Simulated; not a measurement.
## k-point convergence of GW for BN (honeycomb monolayer)

How dense a mesh does GW need for BN (honeycomb monolayer), and how does the time grow?

Calculated with an electronic-structure code; G0W0 on PBE, plane waves, PAW.

This is a report of a sequence of runs, with most program output left out.

## Step 1: Set-up

The cell holds 2 atoms: 1 B and 1 N. Its edges and angles: a = 2.511 Å, b = 2.511 Å, c = 23.200 Å, α = 90.0°, β = 90.0°, γ = 120.0°. Vacuum lies along c.

The structure was relaxed with PBE. The runs that relaxed it are not among those shown. The default PAW set here is soft_1. Its files were made with PBE. The Coulomb interaction is cut off across the vacuum.

## Step 2: The 3×3×1 mesh

Now the one-shot GW correction: screening in the RPA, then the self-energy of the levels asked for.

Input file input.yaml:

```yaml
crystal:
  lattice:
    - [2.5113596671, 0.0, 0.0]
    - [-1.2556798335, 2.1749012698, 0.0]
    - [0.0, 0.0, 23.2]
  atoms:
    - { symbol: B, position: [0.3333333333, 0.6666666667, 0.4999996742] }
    - { symbol: "N", position: [0.6666666667, 0.3333333333, 0.5000003258] }
  periodic: [true, true, false]
kpoints:
  mp_grid: { grid: [3, 3, 1] }
hamiltonian:
  xc: pbe
  pseudopotentials: { kind: paw, paw: { folder: "./paw" } }
scf:
  occupations: { method: fixed }
gw:
  n_empty_bands: 154
  ecut_chi: 66.0
  qp_bands: [v2, c2]
  qp_kpoints: band_edges
  screening: { model: contour_deformation }
```

On the command line:

```
dft run input.yaml --threads 3 --pin off --max-ram 92160MiB --backend cuda --events-out ev --progress --plain --runs-dir out --devices 1 --max-vram 13GiB
```

Wall time 15 s (1 × NVIDIA H100 80GB HBM3 (shared by 6 runs) with 3 threads of AMD EPYC 7R13 (Zen 3), shared host); peak memory 1 GiB.

This step gave:

```
bands summed                                 : 158
plane waves in the screening matrix          : 169
q-points in the mesh                         : 9
G0W0 gap on the mesh                         : 5.961 eV
k of the valence top                         : 0.3333, 0.3333, 0
k of the conduction bottom                   : 0, 0, 0
starting gap on the mesh                     : 4.617 eV
Z at the valence top                         : 0.7732
Z at the conduction bottom                   : 0.8894
least direct G0W0 gap on the computed points : 6.916 eV
```

The gap on the mesh goes from 4.62 eV to 5.96 eV, a correction of +1.34 eV, though a band edge has moved to another state.

## Step 3: The 6×6×1 mesh

A second mesh at equal bands and cutoff isolates the sampling error.

Changes to input.yaml since step 2:

```diff
@@ -10,3 +10,3 @@
 kpoints:
-  mp_grid: { grid: [3, 3, 1] }
+  mp_grid: { grid: [6, 6, 1] }
 hamiltonian:
```

Elapsed: 19 s, on 1 × NVIDIA H100 80GB HBM3 (shared by 6 runs) with 3 threads; peak memory 1.1 GiB.

Numbers from this step:

```yaml
bands_summed: 158
plane_waves_in_the_screening_matrix: 169
q_points_in_the_mesh: 36
g0w0_gap_on_the_mesh: 6.307 eV
k_of_the_valence_top: 0.3333, 0.3333, 0
k_of_the_conduction_bottom: 0, 0, 0
starting_gap_on_the_mesh: 4.664 eV
z_at_the_valence_top: 0.7942
z_at_the_conduction_bottom: 0.9033
least_direct_g0w0_gap_on_the_computed_points: 7.239 eV
```

Against the run with 3×3×1 mesh, 154 empty bands, screening to 66 eV, the gap moves by +0.35 eV, while the start moved by +0.05 eV.

## Step 4: The 12×12×1 mesh

Changes to input.yaml since step 3:

```diff
@@ -10,3 +10,3 @@
 kpoints:
-  mp_grid: { grid: [6, 6, 1] }
+  mp_grid: { grid: [12, 12, 1] }
 hamiltonian:
```

The job ended after 30 s (1 × NVIDIA H100 80GB HBM3 (shared by 6 runs) with 3 threads; peak memory 1.2 GiB).

Numbers from this step:

```
bands summed                                 : 158
plane waves in the screening matrix          : 169
G0W0 gap on the mesh                         : 6.308 eV
k of the valence top                         : 0.3333, 0.3333, 0
k of the conduction bottom                   : 0, 0, 0
starting gap on the mesh                     : 4.664 eV
least direct G0W0 gap on the computed points : 7.225 eV
```

Against the run with 6×6×1 mesh, 154 empty bands, screening to 66 eV, the gap moves by +0.002 eV.

## Step 5: The 18×18×1 mesh

Changes to input.yaml since step 4:

```diff
@@ -10,3 +10,3 @@
 kpoints:
-  mp_grid: { grid: [12, 12, 1] }
+  mp_grid: { grid: [18, 18, 1] }
 hamiltonian:
```

The job ended after 58 s (1 × NVIDIA H100 80GB HBM3 (shared by 6 runs) with 3 threads; peak memory 1.5 GiB).

Numbers from this step:

```yaml
bands_summed: 158
plane_waves_in_the_screening_matrix: 169
g0w0_gap_on_the_mesh: 6.308 eV
k_of_the_valence_top: 0.3333, 0.3333, 0
k_of_the_conduction_bottom: 0, 0, 0
starting_gap_on_the_mesh: 4.664 eV
least_direct_g0w0_gap_on_the_computed_points: 7.222 eV
```

Against the run with 12×12×1 mesh, 154 empty bands, screening to 66 eV, the gap moves by −0.0001 eV.

## Step 6: The meshes together

Times are wall times on 1 × NVIDIA H100 80GB HBM3 (shared by 6 runs) with 3 threads of AMD EPYC 7R13 (Zen 3), shared host, good to a factor of about two.

| mesh | points | irreducible | start (eV) | G0W0 (eV) | shift (eV) | mean of 1 + 4πα/V (set by the cell height) | time |
| --- | --- | --- | --- | --- | --- | --- | --- |
| 3×3×1 | 9 | 3 | 4.617 | 5.961 | +1.344 | 1.45 | 15 s |
| 6×6×1 | 36 | 7 | 4.664 | 6.307 | +1.643 | 1.37 | 19 s |
| 12×12×1 | 144 | 19 | 4.664 | 6.308 | +1.645 | 1.38 | 30 s |
| 18×18×1 | 324 | 37 | 4.664 | 6.308 | +1.644 | 1.38 | 58 s |

## Step 7: Summary of results

```yaml
3x3x1: 5.961 eV (shift +1.344)
6x6x1: 6.307 eV (shift +1.643)
12x12x1: 6.308 eV (shift +1.645)
18x18x1: 6.308 eV (shift +1.644)
settings: PBE start, 154 empty bands, 66 eV
```

The shift is +1.34 eV on 3×3×1 and +1.64 eV on 18×18×1; the last step moves it by −0.0001 eV. The mean of 1 + 4πα/V (set by the cell height) ranges from 1.37 to 1.45 and ends at 1.38. On 18×18×1 the states that bound the G0W0 gap lie 4.695 eV apart in the start, so part of the shift is a change of edge. From 9 to 324 points the time grows 3.8-fold. Bands and cutoff are modest here, so the values stand off the basis limit.

[Paths, hosts, dates, memory and timing lines, banners, echoed tables and standing remarks are left out of the program output.]

[Logs are printed without paths, hosts, clocks, repeated set-up lines and the standing remarks that a program may print on its own settings, such as how far it seeks lower states.]

[Runs of the session that timed out or met a known fault of the program may be left out.]

[Cells called generated may have been cut or substituted from an entry of the Crystallography Open Database or the Materials Project.]

[Hosts, paths, dates, database ids (printed as entryN), source tags and the programs' standing remarks are cut or masked in the printed files.]
